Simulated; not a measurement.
## Collinear magnetic orders of 1 ML Ni on Rh(111), fcc site, 1 substrate layers

Does 1 ML Ni on Rh(111), fcc site, 1 substrate layers prefer parallel or opposed moments?

Method: PBEsol; plane-wave spin-polarised DFT, collinear, PAW, relaxation of atoms; PAW set soft_1.

## (1) Starting point

The cell holds 2 atoms: 1 Rh and 1 Ni. Its edges and angles: a = 2.684 Å, b = 2.684 Å, c = 16.065 Å, α = 90.0°, β = 90.0°, γ = 120.0°. pseudomorphic film on a typed substrate lattice, hard-sphere layer spacings, unrelaxed, 14 A of vacuum. Vacuum lies along c.

As a file:

```cif
data_structure
_symmetry_space_group_name_H-M 'P 1'
_symmetry_Int_Tables_number 1
_cell_length_a 2.6840
_cell_length_b 2.6840
_cell_length_c 16.0653
_cell_angle_alpha 90.000
_cell_angle_beta 90.000
_cell_angle_gamma 120.000
_cell_volume 100.22
loop_
_atom_site_label
_atom_site_type_symbol
_atom_site_fract_x
_atom_site_fract_y
_atom_site_fract_z
_atom_site_occupancy
Rh1 Rh 0.00000 0.00000 0.43572 1
Ni2 Ni 0.66667 0.33333 0.56428 1
```

## (2) Coarse relaxation

The free atoms are relaxed at fixed cell.

Input file input.yaml:

```yaml
crystal:
  lattice:
    - [2.683965, 0.0, 0.0]
    - [-1.341983, 2.324382, 0.0]
    - [0.0, 0.0, 16.065287]
  atoms:
    - { symbol: Rh, position: [0.0, 0.0, 0.435722] }
    - { symbol: Ni, position: [0.666667, 0.333333, 0.564278], spin: 1.0 }
magnetization:
  spin_polarized: true
kpoints:
  mp_grid: { grid: [14, 14, 1] }
hamiltonian:
  xc: pbesol
  pseudopotentials: { kind: paw, paw: { folder: soft_1 }, xc_functional: pbe }
scf:
  occupations: { method: fermi_dirac, width: 0.1 }
  lower_state_search: "off"
relax:
  adjacent_minimum: "off"
  f_tol: 0.05
  max_steps: 40
```

On the command line:

```bash
> dft run input.yaml --threads 4 --pin off --max-ram 8192MiB --backend cpu --events-out ev --progress --plain --runs-dir out
```

Numbers of over 12 decimals in the logs are rounded to 6 here.

What it wrote:

```text
Warning: the atoms were moved onto the symmetric positions of the space group found under crystal.symmetry.tolerance 1.0e-5 (fractional; no operation is sought that the atoms, as they stand in a round, miss by more than twice it, and no atom is moved by as much as it), and the run uses the moved positions. Before a round's move an operation carried an atom to 1.34e-6 Å from where it should land, the largest such dist [...]
Engine: dft, aarch64-unknown-linux-gnu
Pseudopotentials: kind: paw
Pseudopotential: Rh, paw, valence charge 17, recommended cutoff 420 eV (normal), soft_1/Rh.paw
Pseudopotential: Ni, paw, valence charge 18, recommended cutoff 420 eV (normal), soft_1/Ni.paw
Functional definition: PBEsol
  exchange = pbesol_x
  correlation = pbesol_c
Crystal: 2 atoms, lattice volume = 100.224 Å³
Basis set: ecut = 420 eV, 1991 PW (Γ), exchange–correlation on 36×36×216 points (8 copies of the dense FFT grid, shifted against one another)
Bands: 22, of which v1, the nominal top of the filled ones, is band 18 counted from 1 (17 counted from 0)
Symmetry: 6 space group operations
Space group: P3m1 (ITA 156), of the structure as read, at distance tolerance 4.6e-5 Å
Magnetic group: BNS 156.49 (UNI 1279), of the structure as read, at distance tolerance 4.6e-5 Å
k-points: 24 of 196 (time reversal used)
Non-local potential: Rh, projectors of the file, l = 0: 3, l = 1: 2, l = 2: 2, l = 3: 1
Non-local potential: Ni, projectors of the file, l = 0: 3, l = 1: 2, l = 2: 3, l = 3: 1
PAW form: soft (Blöchl's): semilocal exchange-correlation on the pseudo side does not see the compensation charge
PAW frozen core: Rh, regenerated for the run's functional, and the local potential with it (the file was generated under x = pbe(κ = 0.804, μ = 0.219515), c = pbe(β = 0.066725))
PAW frozen core: Ni, regenerated for the run's functional, and the local potential with it (the file was generated under x = pbe(κ = 0.804, μ = 0.219515), c = pbe(β = 0.066725))
PAW one-centre angular grid: Rh, 590 points (default); XC on 64 Gauss nodes
PAW one-centre angular grid: Ni, 590 points (default); XC on 64 Gauss nodes
Initial density: superposition of atomic densities (neutral atoms: chi_scale 0, normalization atom)
Starting moments: Σ|m| = 1 μB on 1 of 2 sites
Initial wavefunctions: pseudopotential atomic-orbital guess
Functional: x = pbesol(κ = 0.804, μ = 0.123457), c = pbesol(β = 0.046)
SCF iter   1: F=—  HF=-12144.804903 eV  |F-HF|=—  |Δ(HF+E_count)|=         —  Δρ=1.17e-1 (↑4.94e-2 ↓1.17e-1)  dr2=4.82e1  dr2_m=1.52e0  M=0.166 μB ∫|m|=0.192 μB  β_m=0.30  ethr=3.10e-3  ⟨swp⟩=7.0  Hψ=5398  notcnv=0
preconditioner: auto → LDOS  [metal: Δε(μ)=0.009 eV  Ē_g=6.926 eV  σ=0.100 eV  W_gap=0.02  n_scr=10 (ndim 8)  ℏωp=16.2 eV  f_vac=0.636  D(μ)=3.10/eV (n_scr^D=12)]
spin=Collinear: LDOS preconditioning applied to the charge; magnetization (m = ρ↑ − ρ↓) channel mixes plain (no charge-response kernel on spin).
SCF iter   2: F=—  HF=-12142.524682 eV  |F-HF|=—  |Δ(HF+E_count)|=    2.28e0  Δρ=6.26e-2 (↑2.68e-2 ↓6.26e-2)  dr2=2.10e1  dr2_m=4.69e-1  M=0.349 μB ∫|m|=0.371 μB  β_m=0.30  ethr=3.10e-3  ⟨swp⟩=3.0  Hψ=2274  notcnv=0
SCF iter   3: F=—  HF=-12141.831844 eV  |F-HF|=—  |Δ(HF+E_count)|=   6.93e-1  Δρ=4.33e-2 (↑1.79e-2 ↓4.33e-2)  dr2=3.85e0  dr2_m=2.52e-1  M=1.009 μB ∫|m|=1.031 μB  β_m=1.00  ethr=3.10e-3  ⟨swp⟩=2.6  Hψ=2172  notcnv=0
SCF iter   4: F=—  HF=-12141.811973 eV  |F-HF|=—  |Δ(HF+E_count)|=   1.99e-2  Δρ=4.25e-2 (↑8.70e-3 ↓4.25e-2)  dr2=4.24e0  dr2_m=3.16e-1  M=0.763 μB ∫|m|=0.808 μB  β_m=0.30  ethr=3.10e-3  ⟨swp⟩=2.7  Hψ=2012  notcnv=0
SCF iter   5: F=—  HF=-12141.719399 eV  |F-HF|=—  |Δ(HF+E_count)|=   9.26e-2  Δρ=4.49e-3 (↑3.87e-3 ↓4.49e-3)  dr2=1.11e-2  dr2_m=9.88e-3  M=1.048 μB ∫|m|=1.092 μB  β_m=1.00  ethr=3.10e-3  ⟨swp⟩=2.0  Hψ=1332  notcnv=0
[...]
SCF iter  15: F=—  HF=-12141.795429 eV  |F-HF|=—  |Δ(HF+E_count)|=   1.36e-3  Δρ=1.09e-3 (↑6.58e-4 ↓1.09e-3)  dr2=8.21e-4  dr2_m=6.39e-4  M=1.533 μB ∫|m|=1.636 μB  β_m=1.00  ethr=7.11e-7  ⟨swp⟩=2.1  Hψ=1506  notcnv=0
SCF iter  16: F=—  HF=-12141.795819 eV  |F-HF|=—  |Δ(HF+E_count)|=   3.91e-4  Δρ=2.85e-4 (↑2.82e-4 ↓2.85e-4)  dr2=2.25e-5  dr2_m=7.13e-5  M=1.542 μB ∫|m|=1.648 μB  β_m=0.30  ethr=7.11e-7  ⟨swp⟩=1.9  Hψ=1261  notcnv=0
Mixer restart at iter 16: flushing history
spin-set hold released at iteration 16 (site moments' squared step at or under half its running peak, from the soft ceiling on): the magnetisation degrees of freedom join the quasi-Newton model from the next iteration; the mixer history was flushed
SCF iter  17: F=—  HF=-12141.796500 eV  |F-HF|=—  |Δ(HF+E_count)|=   6.81e-4  Δρ=5.56e-4 (↑3.97e-4 ↓5.56e-4)  dr2=2.14e-4  dr2_m=1.89e-4  M=1.549 μB ∫|m|=1.656 μB  β_m=0.65  ethr=6.42e-8  ⟨swp⟩=4.3  Hψ=3457  notcnv=0
SCF iter  18: F=—  HF=-12141.797263 eV  |F-HF|=—  |Δ(HF+E_count)|=   7.62e-4  Δρ=8.82e-4 (↑4.94e-4 ↓8.82e-4)  dr2=9.08e-4  dr2_m=3.74e-4  M=1.564 μB ∫|m|=1.675 μB  β_m=0.82  ethr=6.42e-8  ⟨swp⟩=2.1  Hψ=1957  notcnv=0
SCF iter  19: F=—  HF=-12141.797422 eV  |F-HF|=—  |Δ(HF+E_count)|=   1.59e-4  Δρ=4.18e-4 (↑2.99e-4 ↓4.18e-4)  dr2=3.17e-4  dr2_m=1.77e-5  M=1.577 μB ∫|m|=1.692 μB  β_m=0.74  ethr=6.42e-8  ⟨swp⟩=2.5  Hψ=2137  notcnv=0
SCF iter  20: F=—  HF=-12141.797444 eV  |F-HF|=—  |Δ(HF+E_count)|=   2.23e-5  Δρ=5.36e-4 (↑1.88e-4 ↓5.36e-4)  dr2=2.50e-4  dr2_m=4.97e-5  M=1.576 μB ∫|m|=1.692 μB  β_m=0.60  ethr=6.42e-8  ⟨swp⟩=3.1  Hψ=2293  notcnv=0
SCF iter  21: F=—  HF=-12141.797424 eV  |F-HF|=—  |Δ(HF+E_count)|=   1.98e-5  Δρ=1.78e-4 (↑7.77e-5 ↓1.78e-4)  dr2=1.29e-5  dr2_m=1.25e-5  M=1.577 μB ∫|m|=1.694 μB  β_m=0.80  ethr=6.42e-8  ⟨swp⟩=3.0  Hψ=4134  notcnv=0
SCF iter  22: F=-12141.797425 eV  HF=-12141.797434 eV  |F-HF|=8.56e-6  |Δ(HF+E_count)|=   9.41e-6  Δρ=9.17e-5 (↑4.32e-5 ↓9.17e-5)  dr2=9.50e-6  dr2_m=2.11e-6  M=1.579 μB ∫|m|=1.695 μB  ethr=3.67e-8  ⟨swp⟩=3.1  Hψ=2787  notcnv=0
SCF 1 converged in 22 iterations: F = -12141.797425 eV  dr2 = 9.50e-6
[...]
relax step   1: F+E_penalty+E_count = -12141.79742502 eV  Δ(F+E_penalty+E_count) = +0.000e0 eV  max|allowed force component| = 8.192e-1 eV/Å  Δτ_max = 0.0000 Å  (22 SCF iters, dr2 threshold 6.25e-5 eV, accepted)
[...]
relax step   2: F+E_penalty+E_count = -12141.84949189 eV  Δ(F+E_penalty+E_count) = -5.207e-2 eV  max|allowed force component| = 1.775e-1 eV/Å  Δτ_max = 0.0503 Å  (9 SCF iters, dr2 threshold 4.19e-5 eV, accepted)
[...]
relax step   3: F+E_penalty+E_count = -12141.85151972 eV  Δ(F+E_penalty+E_count) = -2.028e-3 eV  max|allowed force component| = 8.264e-3 eV/Å  Δτ_max = 0.0118 Å  (10 SCF iters, accepted)
SCF converged after 10 iterations
Magnetization: 1.5657 μB (18.2829 up, 16.7171 down)
Absolute magnetization: 1.6707 μB (∫|ρ↑−ρ↓|, with the PAW one-centre terms)
Spin contamination: 0.0198 ħ² per cell (⟨S²⟩ above its minimum at these occupations)
Per-site moments (μB) at R_I (Å): [(0.615247, 1.024550), (0.942753, 1.024550)]
Free energy (F): -12141.851520 eV
Harris-Foulkes:  -12141.851520 eV  (|F-HF|=3.47e-8)
Internal energy: -12141.730985 eV  (E = F + TS)
E sigma→0 (E₀):  -12141.791252 eV
Entropy (-TS):   -0.120535 eV (-60.267 meV/atom)
Fermi energy:    1.179623 eV
--- Per-component energies (eV) ---
  E_band       = -1019.593043
  E_kinetic    = 871.979359
  E_local      = -33176.573345  (includes V_loc(G=0)·N_el)
  E_nonlocal   = 189.406056
  E_hartree    = 16189.521989
  E_xc         = -308.814773
  E_vxc        = -392.684916  (∫ρ·V_xc dr)
  E_paw        = -5164.797351  (= ΣΔE_a)
  E_vpaw       = -890.783557  (= ΣTr[D̂ρ^β])
  E_aug_tail   = 0.001091  (compensation charges beyond the density's cutoff)
  E_ewald      = 9257.072499
  E_core_change = 0.473490  (= ΣΔE_core)
  E_smearing   = -0.120535  (= −TS)
  E_closure    = 0.000000  (closes the sum)
  Σ components = -12141.851520   (vs F -12141.851520, Δ=0.00e0)
--- Forces (eV/Å), atoms counted from 1 ---
  atom   1  Rh     0.00000000    -0.00000000    -0.00828400
  atom   2  Ni     0.00000000    -0.00000000     0.00824316
  max |Σ_I F_I| component: 4.08e-5 eV/Å
--- Relaxed structure (3 steps of the walk, 3 accepted, 0 SCFs on fresh bases) ---
  F+E_penalty+E_count = -12141.85151972 eV   max|allowed force component| = 8.264e-3 eV/Å
  atoms:
    - { symbol: Rh, position: [-1.9359985576461152e-17, -1.935995900033893e-17, 0.439587] }
    - { symbol: Ni, position: [0.666667, 0.333333, 0.560413] }
```

Elapsed: 12 s, on 4 threads of Arm Neoverse V1, shared host; peak memory 0.46 GiB; 44 s of CPU time.

The steps of the relaxation:

| step | energy less that of the first step (eV) | largest force component (eV/Å) |
| --- | --- | --- |
| 1 | 0.0000 | 0.8192 |
| 2 | -0.0521 | 0.1775 |
| 3 | -0.0541 | 0.0083 |

Forces are held to the 6 operations that the run works with; a distortion that breaks them can't arise in this run.

The atoms that moved most (Å):

| atom | dx | dy | dz | length |
| --- | --- | --- | --- | --- |
| Rh1 | 0.000 | 0.000 | 0.062 | 0.062 |
| Ni2 | 0.000 | 0.000 | -0.062 | 0.062 |

The relaxed structure:

```xyz
2
Lattice="2.6840 0.0000 0.0000 -1.3420 2.3244 0.0000 0.0000 0.0000 16.0653" Properties=species:S:1:pos:R:3
Rh    0.0000    0.0000    7.0621
Ni    1.3420    0.7748    9.0032
```

The relaxation ends 27 meV an atom lower, with a largest force component of 0.0083 eV/Å.

## (3) Relaxing the structure

The relaxation goes on from the geometry reached so far.

input.yaml, the sections that differ from step 2:

```yaml
crystal:
  lattice:
    - [2.68396507, 2.9e-07, 0.0]
    - [-1.34198279, 2.32438179, 0.0]
    - [0.0, 0.0, 16.065287]
  atoms:
    - { symbol: Rh, position: [0.0, 0.0, 0.43958749] }
    - { symbol: Ni, position: [0.66666667, 0.33333333, 0.56041251], spin: 1.0 }
kpoints:
  mp_grid: { grid: [20, 20, 1] }
relax:
  adjacent_minimum: "off"
  f_tol: 0.01
  max_steps: 60
# magnetization, hamiltonian, scf: as in step 2
```

What it wrote:

```text
[...]
Crystal: 2 atoms, lattice volume = 100.224 Å³
Basis set: ecut = 420 eV, 1991 PW (Γ), exchange–correlation on 36×36×216 points (8 copies of the dense FFT grid, shifted against one another)
Bands: 22, of which v1, the nominal top of the filled ones, is band 18 counted from 1 (17 counted from 0)
Symmetry: 6 space group operations
[...]
k-points: 44 of 400 (time reversal used)
[...]
Starting moments: Σ|m| = 1 μB on 1 of 2 sites
[...]
SCF iter   1: F=—  HF=-12144.857117 eV  |F-HF|=—  |Δ(HF+E_count)|=         —  Δρ=1.15e-1 (↑4.78e-2 ↓1.15e-1)  dr2=4.41e1  dr2_m=1.47e0  M=0.192 μB ∫|m|=0.217 μB  β_m=0.30  ethr=3.10e-3  ⟨swp⟩=7.6  Hψ=10403  notcnv=0
[...]
SCF iter  13: F=—  HF=-12141.843769 eV  |F-HF|=—  |Δ(HF+E_count)|=   2.75e-3  Δρ=8.08e-4 (↑7.66e-4 ↓8.08e-4)  dr2=8.11e-6  dr2_m=5.67e-4  M=1.465 μB ∫|m|=1.549 μB  β_m=0.30  ethr=1.28e-6  ⟨swp⟩=2.2  Hψ=3019  notcnv=0
[...]
spin-set hold released at iteration 13 (site moments contracting): the magnetisation degrees of freedom join the quasi-Newton model from the next iteration; the mixer history was flushed
SCF iter  14: F=—  HF=-12141.846323 eV  |F-HF|=—  |Δ(HF+E_count)|=   2.55e-3  Δρ=1.57e-3 (↑1.12e-3 ↓1.57e-3)  dr2=8.89e-4  dr2_m=1.59e-3  M=1.485 μB ∫|m|=1.571 μB  β_m=0.65  ethr=2.32e-8  ⟨swp⟩=3.0  Hψ=4413  notcnv=0
[...]
SCF iter  23: F=-12141.850489 eV  HF=-12141.850489 eV  |F-HF|=7.96e-9  |Δ(HF+E_count)|=   1.53e-8  Δρ=2.67e-6 (↑1.25e-6 ↓2.67e-6)  dr2=1.50e-8  dr2_m=2.00e-9  M=1.585 μB ∫|m|=1.691 μB  ethr=4.75e-10  ⟨swp⟩=2.0  Hψ=5926  notcnv=0
SCF 1 converged in 23 iterations: F = -12141.850489 eV  dr2 = 1.50e-8
[...]
relax step   1: F+E_penalty+E_count = -12141.85048935 eV  Δ(F+E_penalty+E_count) = +0.000e0 eV  max|allowed force component| = 7.315e-3 eV/Å  Δτ_max = 0.0000 Å  (23 SCF iters, dr2 threshold 2.50e-6 eV, accepted)
[...]
SCF 2 converged in 2 iterations: F = -12141.850489 eV  dr2 = 5.29e-9
relax step   2: F+E_penalty+E_count = -12141.85048935 eV  Δ(F+E_penalty+E_count) = -8.269e-9 eV  max|allowed force component| = 7.368e-3 eV/Å  Δτ_max = 0.0000 Å  (2 SCF iters, accepted)
SCF converged after 2 iterations
Magnetization: 1.5851 μB (18.2925 up, 16.7075 down)
Absolute magnetization: 1.6920 μB (∫|ρ↑−ρ↓|, with the PAW one-centre terms)
[...]
Per-site moments (μB) at R_I (Å): [(0.637040, 1.024550), (0.940276, 1.024550)]
Free energy (F): -12141.850489 eV
[...]
Internal energy: -12141.728324 eV  (E = F + TS)
E sigma→0 (E₀):  -12141.789407 eV
Entropy (-TS):   -0.122165 eV (-61.083 meV/atom)
Fermi energy:    1.177587 eV
[...]
--- Forces (eV/Å), atoms counted from 1 ---
  atom   1  Rh     0.00000000     0.00000000    -0.00739538
  atom   2  Ni     0.00000000     0.00000000     0.00734098
  max |Σ_I F_I| component: 5.44e-5 eV/Å
--- Relaxed structure (2 steps of the walk, 2 accepted, 0 SCFs on fresh bases) ---
  F+E_penalty+E_count = -12141.85048935 eV   max|allowed force component| = 7.368e-3 eV/Å
  atoms:
[...]
- { symbol: Ni, position: [0.666667, 0.333333, 0.56041251] }
```

The job ended after 13 s (4 threads; peak memory 0.53 GiB; 48 s of CPU time).

No atom moved by 0.005 Å in the relaxation.

[end of part 1 of 2]

[Logs and program files are shortened in this print: banners, set-up blocks, solver, clock and traceback lines can be left out without a mark of their own.]

[Logs are printed without paths, hosts, clocks, repeated set-up lines and the standing remarks that a program may print on its own settings, such as how far it seeks lower states.]

[Hosts, paths, dates, database ids (printed as entryN), source tags and the programs' standing remarks are cut or masked in the printed files.]

[Where a cell is said to come from a database of computed structures, the database is the Materials Project.]
